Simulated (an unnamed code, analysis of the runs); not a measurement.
# Conductance against length: (C≡C)1 chain with amine ends, between Au (111) faces with adatoms, and longer members, part 4 of 5

How fast does the conductance fall as the molecule grows?

unnamed code; DFT PBE, plane waves, PAW; relaxation of a junction, electrodes held but for their tips (the session's first sound run).

So far, conductance of the junction (G₀): step 3 (transmission between the leads, 82 atoms, molecule oligoyne …) 0.0494; step 6 (84 atoms, molecule oligoyne 2, amine ends, units 2) 0.0339.

### Step 8. Relaxation of the scattering region, 86 atoms, molecule oligoyne 3, amine ends, units 3

This step: DFT PBE, plane waves, PAW; relaxation of a junction, electrodes held but for their tips (unnamed code).

System of this step: (C≡C)3 chain with amine ends, between Au (111) faces with adatoms. The cell holds 86 atoms: 74 Au, 2 N, 6 C and 4 H. Cell: a = 8.825 Å, b = 8.825 Å, c = 32.713 Å, α = 90.0°, β = 90.0°, γ = 60.0°. Electrodes: Au (111) 3x3 face with an adatom; the apex atoms were set 11.434 Å apart; the free molecule is NC#CC#CC#CN. Regions: lower lead, 37 atoms (37 Au); bridge, 12 atoms (2 N, 6 C and 4 H); upper lead, 37 atoms (37 Au). The structure is stacked along c, and the current runs across the ab planes.

The bridge and the electrodes' tips relax, while 72 atoms stay at the lead's spacing, so that the ends still repeat as a lead.

Contents of input.yaml:

```yaml
crystal:
  lattice:
    - [8.8246926292, 0.0, 0.0]
    - [4.4123463146, 7.6424079975, 0.0]
    - [0.0, 0.0, 32.7133029932]
  atoms:
    - { symbol: Au, position: [0.722222222, 0.722222222, 0.0] }
    - { symbol: Au, position: [0.722222222, 0.055555556, 0.0] }
    - { symbol: Au, position: [0.722222222, 0.388888889, 0.0] }
    - { symbol: Au, position: [0.055555556, 0.722222222, 0.0] }
    - { symbol: Au, position: [0.055555556, 0.055555556, 0.0] }
    - { symbol: Au, position: [0.055555556, 0.388888889, 0.0] }
    - { symbol: Au, position: [0.388888889, 0.722222222, 0.0] }
    - { symbol: Au, position: [0.388888889, 0.055555556, 0.0] }
    - { symbol: Au, position: [0.388888889, 0.388888889, 0.0] }
    - { symbol: Au, position: [0.833333333, 0.833333333, 0.073418973] }
    - { symbol: Au, position: [0.833333333, 0.166666667, 0.073418973] }
    - { symbol: Au, position: [0.833333333, 0.5, 0.073418973] }
    - { symbol: Au, position: [0.166666667, 0.833333333, 0.073418973] }
    - { symbol: Au, position: [0.166666667, 0.166666667, 0.073418973] }
    - { symbol: Au, position: [0.166666667, 0.5, 0.073418973] }
    - { symbol: Au, position: [0.5, 0.833333333, 0.073418973] }
    - { symbol: Au, position: [0.5, 0.166666667, 0.073418973] }
    - { symbol: Au, position: [0.5, 0.5, 0.073418973] }
    - { symbol: Au, position: [0.944444444, 0.944444444, 0.146837947] }
    - { symbol: Au, position: [0.944444444, 0.277777778, 0.146837947] }
    - { symbol: Au, position: [0.944444444, 0.611111111, 0.146837947] }
    - { symbol: Au, position: [0.277777778, 0.944444444, 0.146837947] }
    - { symbol: Au, position: [0.277777778, 0.277777778, 0.146837947] }
    - { symbol: Au, position: [0.277777778, 0.611111111, 0.146837947] }
    - { symbol: Au, position: [0.611111111, 0.944444444, 0.146837947] }
    - { symbol: Au, position: [0.611111111, 0.277777778, 0.146837947] }
    - { symbol: Au, position: [0.611111111, 0.611111111, 0.146837947] }
    - { symbol: Au, position: [0.055555556, 0.055555556, 0.22025692] }
    - { symbol: Au, position: [0.055555556, 0.388888889, 0.22025692] }
    - { symbol: Au, position: [0.055555556, 0.722222222, 0.22025692] }
    - { symbol: Au, position: [0.388888889, 0.055555556, 0.22025692] }
    - { symbol: Au, position: [0.388888889, 0.388888889, 0.22025692] }
    - { symbol: Au, position: [0.388888889, 0.722222222, 0.22025692] }
    - { symbol: Au, position: [0.722222222, 0.055555556, 0.22025692] }
    - { symbol: Au, position: [0.722222222, 0.388888889, 0.22025692] }
    - { symbol: Au, position: [0.722222222, 0.722222222, 0.22025692] }
    - { symbol: Au, position: [0.5, 0.5, 0.288536565] }
    - { symbol: "N", position: [0.29426508, 0.499996435, 0.327317902] }
    - { symbol: C, position: [0.357075217, 0.499995733, 0.368753801] }
    - { symbol: C, position: [0.408481312, 0.499995394, 0.402715446] }
    - { symbol: C, position: [0.474347244, 0.499995265, 0.446304634] }
    - { symbol: C, position: [0.525657413, 0.499995362, 0.480276343] }
    - { symbol: C, position: [0.591523099, 0.499995666, 0.523865539] }
    - { symbol: C, position: [0.642928823, 0.499995989, 0.557827191] }
    - { symbol: "N", position: [0.705738417, 0.499996385, 0.599263089] }
    - { symbol: H, position: [0.284763238, 0.392223103, 0.320737826] }
    - { symbol: H, position: [0.176988607, 0.607768811, 0.320738223] }
    - { symbol: H, position: [0.823013584, 0.392223024, 0.6058431] }
    - { symbol: H, position: [0.715242804, 0.607768599, 0.60584277] }
    - { symbol: Au, position: [0.5, 0.5, 0.638044462] }
    - { symbol: Au, position: [0.277777778, 0.277777778, 0.706324107] }
    - { symbol: Au, position: [0.277777778, 0.611111111, 0.706324107] }
    - { symbol: Au, position: [0.277777778, 0.944444444, 0.706324107] }
    - { symbol: Au, position: [0.611111111, 0.277777778, 0.706324107] }
    - { symbol: Au, position: [0.611111111, 0.611111111, 0.706324107] }
    - { symbol: Au, position: [0.611111111, 0.944444444, 0.706324107] }
    - { symbol: Au, position: [0.944444444, 0.277777778, 0.706324107] }
    - { symbol: Au, position: [0.944444444, 0.611111111, 0.706324107] }
    - { symbol: Au, position: [0.944444444, 0.944444444, 0.706324107] }
    - { symbol: Au, position: [0.388888889, 0.388888889, 0.77974308] }
    - { symbol: Au, position: [0.388888889, 0.722222222, 0.77974308] }
    - { symbol: Au, position: [0.388888889, 0.055555556, 0.77974308] }
    - { symbol: Au, position: [0.722222222, 0.388888889, 0.77974308] }
    - { symbol: Au, position: [0.722222222, 0.722222222, 0.77974308] }
    - { symbol: Au, position: [0.722222222, 0.055555556, 0.77974308] }
    - { symbol: Au, position: [0.055555556, 0.388888889, 0.77974308] }
    - { symbol: Au, position: [0.055555556, 0.722222222, 0.77974308] }
    - { symbol: Au, position: [0.055555556, 0.055555556, 0.77974308] }
    - { symbol: Au, position: [0.5, 0.5, 0.853162053] }
    - { symbol: Au, position: [0.5, 0.833333333, 0.853162053] }
    - { symbol: Au, position: [0.5, 0.166666667, 0.853162053] }
    - { symbol: Au, position: [0.833333333, 0.5, 0.853162053] }
    - { symbol: Au, position: [0.833333333, 0.833333333, 0.853162053] }
    - { symbol: Au, position: [0.833333333, 0.166666667, 0.853162053] }
    - { symbol: Au, position: [0.166666667, 0.5, 0.853162053] }
    - { symbol: Au, position: [0.166666667, 0.833333333, 0.853162053] }
    - { symbol: Au, position: [0.166666667, 0.166666667, 0.853162053] }
    - { symbol: Au, position: [0.611111111, 0.611111111, 0.926581027] }
    - { symbol: Au, position: [0.611111111, 0.944444444, 0.926581027] }
    - { symbol: Au, position: [0.611111111, 0.277777778, 0.926581027] }
    - { symbol: Au, position: [0.944444444, 0.611111111, 0.926581027] }
    - { symbol: Au, position: [0.944444444, 0.944444444, 0.926581027] }
    - { symbol: Au, position: [0.944444444, 0.277777778, 0.926581027] }
    - { symbol: Au, position: [0.277777778, 0.611111111, 0.926581027] }
    - { symbol: Au, position: [0.277777778, 0.944444444, 0.926581027] }
    - { symbol: Au, position: [0.277777778, 0.277777778, 0.926581027] }
kpoints:
  mp_grid: { grid: [2, 2, 1] }
scf:
  occupations: { method: fermi_dirac, width: 0.1 }
hamiltonian:
  xc: pbe
relax:
  constraints:
    - { sites: [0, 1, 2, 3, 4, 5, 6, 7, 8, 9, 10, 11, 12, 13, 14, 15, 16, 17, 18, 19, 20, 21, 22, 23, 24, 25, 26, 27, 28, 29, 30, 31, 32, 33, 34, 35, 50, 51, 52, 53, 54, 55, 56, 57, 58, 59, 60, 61, 62, 63, 64, 65, 66, 67, 68, 69, 70, 71, 72, 73, 74, 75, 76, 77, 78, 79, 80, 81, 82, 83, 84, 85] }
  f_tol: 0.05
  max_steps: 35
```

Started as:

```sh
dft run input.yaml --threads 16 --pin off --max-ram 61440MiB --backend cuda --events-out ev --progress --plain --runs-dir out --max-vram 78GiB
```

Numbers of over 12 decimals in the logs are rounded to 6 here.

What it wrote:

```text
[...]
SCF 1 converged in 7 iterations: F = -975370.762727 eV  dr2 = 3.38e-5
[...]
relax step   2: F+E_penalty+E_count = -975372.42394771 eV  Δ(F+E_penalty+E_count) = -1.661e0 eV  max|allowed force component| = 3.091e0 eV/Å  Δτ_max = 0.1922 Å  (6 SCF iters, dr2 threshold 1.00e-4 eV, accepted)
[...]
- { symbol: C, position: [0.670136, 0.419489, 0.552095] }
    - { symbol: N, position: [0.720395, 0.396146, 0.591834] }
    - { symbol: H, position: [0.215882, 0.539020, 0.325812] }
    - { symbol: H, position: [0.208293, 0.732084, 0.325687] }
    - { symbol: H, position: [0.791707, 0.267916, 0.600894] }
    - { symbol: H, position: [0.784118, 0.460980, 0.600769] }
[...]
- { symbol: Au, position: [0.944444, 0.277778, 0.926581] }
    - { symbol: Au, position: [0.277777778, 0.611111, 0.926581] }
    - { symbol: Au, position: [0.277777778, 0.944444, 0.926581] }
    - { symbol: Au, position: [0.277778, 0.277778, 0.926581] }
```

Elapsed: 28 s, on 1 × NVIDIA GB200 with 16 threads of Arm Neoverse V2, shared host; peak memory 1.9 GiB.

The steps of the relaxation:

| step | energy less that of the first step (eV) | largest force component (eV/Å) |
| --- | --- | --- |
| 1 | 0.0000 | 6.4283 |
| 2 | -1.6612 | 3.0905 |
| 3 | -1.9484 | 1.7601 |
| 4 | -2.0658 | 0.3282 |
| 5 | -2.0782 | 0.1885 |
| 6 | -2.0908 | 0.1528 |
| 7 | -2.0968 | 0.1694 |
| 8 | -2.1025 | 0.1813 |
| 9 | -2.1058 | 0.1849 |
| 10 | -2.1086 | 0.2409 |
| 11 | -2.1123 | 0.1449 |
| 12 | -2.1148 | 0.0656 |
| 13 | -2.1161 | 0.0328 |
| 14 | -2.1167 | 0.0347 |

The atoms that moved most (Å):

| atom | dx | dy | dz | length |
| --- | --- | --- | --- | --- |
| H47 | 0.825 | 0.950 | 0.162 | 1.268 |
| H48 | -0.825 | -0.950 | -0.162 | 1.268 |
| H46 | 0.040 | 1.122 | 0.166 | 1.135 |
| H49 | -0.040 | -1.122 | -0.166 | 1.135 |
| N38 | 0.329 | 0.794 | 0.243 | 0.893 |
| N45 | -0.329 | -0.794 | -0.243 | 0.893 |
| C39 | 0.115 | 0.615 | 0.188 | 0.653 |
| C44 | -0.115 | -0.615 | -0.188 | 0.653 |

The largest force component on a free atom ends at 0.035 eV/Å, under the limit of 0.05. The apex atoms end 11.64 Å apart, and their nearest bridge atoms lie at 2.39 Å (Au–N) and 2.39 Å (Au–N).

### Step 9. Transmission, 86 atoms, molecule oligoyne 3, amine ends, units 3

This step: DFT PBE, plane waves, PAW; transmission of a junction between electrodes (unnamed code).

The transmission is computed for this geometry in the same way.

Contents of input.yaml:

```yaml
crystal:
  lattice:
    - [8.8246926292, 0.0, 0.0]
    - [4.4123463146, 7.6424079975, 0.0]
    - [0.0, 0.0, 32.7133029932]
  atoms:
    - { symbol: Au, position: [0.722222222, 0.722222222, -3.6e-09] }
    - { symbol: Au, position: [0.722222222, 0.055555556, -3.6e-09] }
    - { symbol: Au, position: [0.722222222, 0.388888889, -3.6e-09] }
    - { symbol: Au, position: [0.055555556, 0.722222222, -3.6e-09] }
    - { symbol: Au, position: [0.055555556, 0.055555556, -3.6e-09] }
    - { symbol: Au, position: [0.055555556, 0.388888889, -3.6e-09] }
    - { symbol: Au, position: [0.388888889, 0.722222222, -3.6e-09] }
    - { symbol: Au, position: [0.388888889, 0.055555556, -3.6e-09] }
    - { symbol: Au, position: [0.388888889, 0.388888889, -3.6e-09] }
    - { symbol: Au, position: [0.833333333, 0.833333333, 0.0734189699] }
    - { symbol: Au, position: [0.833333333, 0.166666667, 0.0734189699] }
    - { symbol: Au, position: [0.833333333, 0.5, 0.0734189699] }
    - { symbol: Au, position: [0.166666667, 0.833333333, 0.0734189699] }
    - { symbol: Au, position: [0.166666667, 0.166666667, 0.0734189699] }
    - { symbol: Au, position: [0.166666667, 0.5, 0.0734189699] }
    - { symbol: Au, position: [0.5, 0.833333333, 0.0734189699] }
    - { symbol: Au, position: [0.5, 0.166666667, 0.0734189699] }
    - { symbol: Au, position: [0.5, 0.5, 0.0734189699] }
    - { symbol: Au, position: [0.944444444, 0.944444444, 0.1468379434] }
    - { symbol: Au, position: [0.944444444, 0.277777778, 0.1468379434] }
    - { symbol: Au, position: [0.944444444, 0.611111111, 0.1468379434] }
    - { symbol: Au, position: [0.277777778, 0.944444444, 0.1468379434] }
    - { symbol: Au, position: [0.277777778, 0.277777778, 0.1468379434] }
    - { symbol: Au, position: [0.277777778, 0.611111111, 0.1468379434] }
    - { symbol: Au, position: [0.611111111, 0.944444444, 0.1468379434] }
    - { symbol: Au, position: [0.611111111, 0.277777778, 0.1468379434] }
    - { symbol: Au, position: [0.611111111, 0.611111111, 0.1468379434] }
    - { symbol: Au, position: [0.055555556, 0.055555556, 0.2202569164] }
    - { symbol: Au, position: [0.055555556, 0.388888889, 0.2202569164] }
    - { symbol: Au, position: [0.055555556, 0.722222222, 0.2202569164] }
    - { symbol: Au, position: [0.388888889, 0.055555556, 0.2202569164] }
    - { symbol: Au, position: [0.388888889, 0.388888889, 0.2202569164] }
    - { symbol: Au, position: [0.388888889, 0.722222222, 0.2202569164] }
    - { symbol: Au, position: [0.722222222, 0.055555556, 0.2202569164] }
    - { symbol: Au, position: [0.722222222, 0.388888889, 0.2202569164] }
    - { symbol: Au, position: [0.722222222, 0.722222222, 0.2202569164] }
    - { symbol: Au, position: [0.5109412727, 0.4941144492, 0.2854512954] }
    - { symbol: "N", position: [0.2796047317, 0.6038542027, 0.3347470798] }
    - { symbol: C, position: [0.3298639575, 0.5805109297, 0.3744856283] }
    - { symbol: C, position: [0.3962935849, 0.549408128, 0.4085099102] }
    - { symbol: C, position: [0.4663488882, 0.5159145924, 0.4461658983] }
    - { symbol: C, position: [0.5336511118, 0.4840854076, 0.4804151215] }
    - { symbol: C, position: [0.6037064151, 0.450591872, 0.5180711097] }
    - { symbol: C, position: [0.6701360425, 0.4194890703, 0.5520953916] }
    - { symbol: "N", position: [0.7203952683, 0.3961457973, 0.59183394] }
    - { symbol: H, position: [0.2158821312, 0.5390199649, 0.3258123143] }
    - { symbol: H, position: [0.2082933558, 0.7320840924, 0.3256865214] }
    - { symbol: H, position: [0.7917066442, 0.2679159076, 0.6008944985] }
    - { symbol: H, position: [0.7841178688, 0.4609800351, 0.6007687056] }
    - { symbol: Au, position: [0.4890587273, 0.5058855508, 0.6411297244] }
    - { symbol: Au, position: [0.277777778, 0.277777778, 0.7063241034] }
    - { symbol: Au, position: [0.277777778, 0.611111111, 0.7063241034] }
    - { symbol: Au, position: [0.277777778, 0.944444444, 0.7063241034] }
    - { symbol: Au, position: [0.611111111, 0.277777778, 0.7063241034] }
    - { symbol: Au, position: [0.611111111, 0.611111111, 0.7063241034] }
    - { symbol: Au, position: [0.611111111, 0.944444444, 0.7063241034] }
    - { symbol: Au, position: [0.944444444, 0.277777778, 0.7063241034] }
    - { symbol: Au, position: [0.944444444, 0.611111111, 0.7063241034] }
    - { symbol: Au, position: [0.944444444, 0.944444444, 0.7063241034] }
    - { symbol: Au, position: [0.388888889, 0.388888889, 0.7797430764] }
    - { symbol: Au, position: [0.388888889, 0.722222222, 0.7797430764] }
    - { symbol: Au, position: [0.388888889, 0.055555556, 0.7797430764] }
    - { symbol: Au, position: [0.722222222, 0.388888889, 0.7797430764] }
    - { symbol: Au, position: [0.722222222, 0.722222222, 0.7797430764] }
    - { symbol: Au, position: [0.722222222, 0.055555556, 0.7797430764] }
    - { symbol: Au, position: [0.055555556, 0.388888889, 0.7797430764] }
    - { symbol: Au, position: [0.055555556, 0.722222222, 0.7797430764] }
    - { symbol: Au, position: [0.055555556, 0.055555556, 0.7797430764] }
    - { symbol: Au, position: [0.5, 0.5, 0.8531620499] }
    - { symbol: Au, position: [0.5, 0.833333333, 0.8531620499] }
    - { symbol: Au, position: [0.5, 0.166666667, 0.8531620499] }
    - { symbol: Au, position: [0.833333333, 0.5, 0.8531620499] }
    - { symbol: Au, position: [0.833333333, 0.833333333, 0.8531620499] }
    - { symbol: Au, position: [0.833333333, 0.166666667, 0.8531620499] }
    - { symbol: Au, position: [0.166666667, 0.5, 0.8531620499] }
    - { symbol: Au, position: [0.166666667, 0.833333333, 0.8531620499] }
    - { symbol: Au, position: [0.166666667, 0.166666667, 0.8531620499] }
    - { symbol: Au, position: [0.611111111, 0.611111111, 0.9265810234] }
    - { symbol: Au, position: [0.611111111, 0.944444444, 0.9265810234] }
    - { symbol: Au, position: [0.611111111, 0.277777778, 0.9265810234] }
    - { symbol: Au, position: [0.944444444, 0.611111111, 0.9265810234] }
    - { symbol: Au, position: [0.944444444, 0.944444444, 0.9265810234] }
    - { symbol: Au, position: [0.944444444, 0.277777778, 0.9265810234] }
    - { symbol: Au, position: [0.277777778, 0.611111111, 0.9265810234] }
    - { symbol: Au, position: [0.277777778, 0.944444444, 0.9265810234] }
    - { symbol: Au, position: [0.277777778, 0.277777778, 0.9265810234] }
kpoints:
  mp_grid: { grid: [4, 4, 1] }
scf:
  occupations: { method: fermi_dirac, width: 0.1 }
hamiltonian:
  xc: pbe
output:
  transmission: { leads: [[77, 0]], e_range: [-0.7, 0.7], de: 0.035, kmesh: [4, 4] }
  dos: { projected: true, e_range: [-5, 4] }
  write_potential: true
  write_density: true
  volumetric_format: npy
```

What it wrote:

```text
[...]
Crystal: 86 atoms, lattice volume = 2206.247 Å³
Basis set: ecut = 420 eV, 43111 PW (Γ)
Bands: 867, of which v1, the nominal top of the filled ones, is band 722 counted from 1 (721 counted from 0)
Symmetry: 2 space group operations
[...]
k-points: 10 of 16
[...]
transmission: 450 of 500 steps passed
[...]
SCF converged after 9 iterations
[...]
--- Transmission ---
  basis      : 595 plane waves across, 50 finite elements along
  points     : 10, standing for a mesh of 4 x 4
  on the GPU : 10 of these points
[...]
filled         : 0.1 meV over the level at which it is neutral
    channels       : 7.687500e0 a spin
[...]
junction   : crystal 0 to crystal 0, -0.50 to 29.81 Å
    transmission   : 2.810499e-2 a spin
[...]
resistance     : 3.0698e-1 Ω µm² beyond half of each lead's own
```

Run time: 3.7 min. Hardware: 1 × NVIDIA GB200 with 16 threads; peak memory 18 GiB.

Table of transmission, one spin by energy, zero at the Fermi level:

| energy (eV) | transmission, one spin |
| --- | --- |
| -0.700 | 0.157 |
| -0.665 | 0.141 |
| -0.630 | 0.129 |
| -0.595 | 0.118 |
| -0.560 | 0.106 |
| -0.525 | 0.0921 |
| -0.490 | 0.0775 |
| -0.420 | 0.0581 |
| -0.385 | 0.0524 |
| -0.350 | 0.0483 |
| -0.315 | 0.0453 |
| -0.280 | 0.0425 |
| -0.245 | 0.0401 |
| -0.210 | 0.0379 |
| -0.175 | 0.0358 |
| -0.140 | 0.0340 |
| -0.105 | 0.0322 |
| -0.070 | 0.0307 |
| -0.035 | 0.0293 |
| 0.000 | 0.0281 |
| 0.035 | 0.0271 |
| 0.070 | 0.0263 |
| 0.105 | 0.0255 |
| 0.140 | 0.0252 |
| 0.175 | 0.0253 |
| 0.210 | 0.0295 |
| 0.245 | 0.0164 |
| 0.280 | 0.0133 |
| 0.315 | 0.0120 |
| 0.350 | 0.0114 |
| 0.385 | 0.0109 |
| 0.420 | 0.0106 |
| 0.490 | 0.0102 |
| 0.525 | 0.0100 |
| 0.560 | 0.00994 |
| 0.595 | 0.00989 |
| 0.630 | 0.00988 |
| 0.665 | 0.00996 |
| 0.700 | 0.00993 |

The conductance is 0.0282 G₀. The conductance is 0.83 times that of the last run that gave one. The lead's Hamiltonian steps by 29.4 meV, which the program calls too much for a lead. The largest term of the program's error estimate is 42 %, from the k-mesh.

### Step 10. Landauer integrals, 86 atoms

This step: Landauer integrals over the computed T(E), interpolated linearly between its energies (analysis of the runs above).

The thermopower is 8.13 μV/K. The Lorenz ratio is 1.02, where the Wiedemann-Franz law gives 1. These values rest on a semilocal level alignment and on the mesh across the current. Moving the level by up to 0.1 eV either way gives 4.6 to 10 μV/K.

[end of part 4 of 5]

[Logs are printed without paths, hosts, clocks, repeated set-up lines and the standing remarks that a program may print on its own settings, such as how far it seeks lower states.]

[Hosts, paths, dates, database ids (printed as entryN), source tags and the programs' standing remarks are cut or masked in the printed files.]
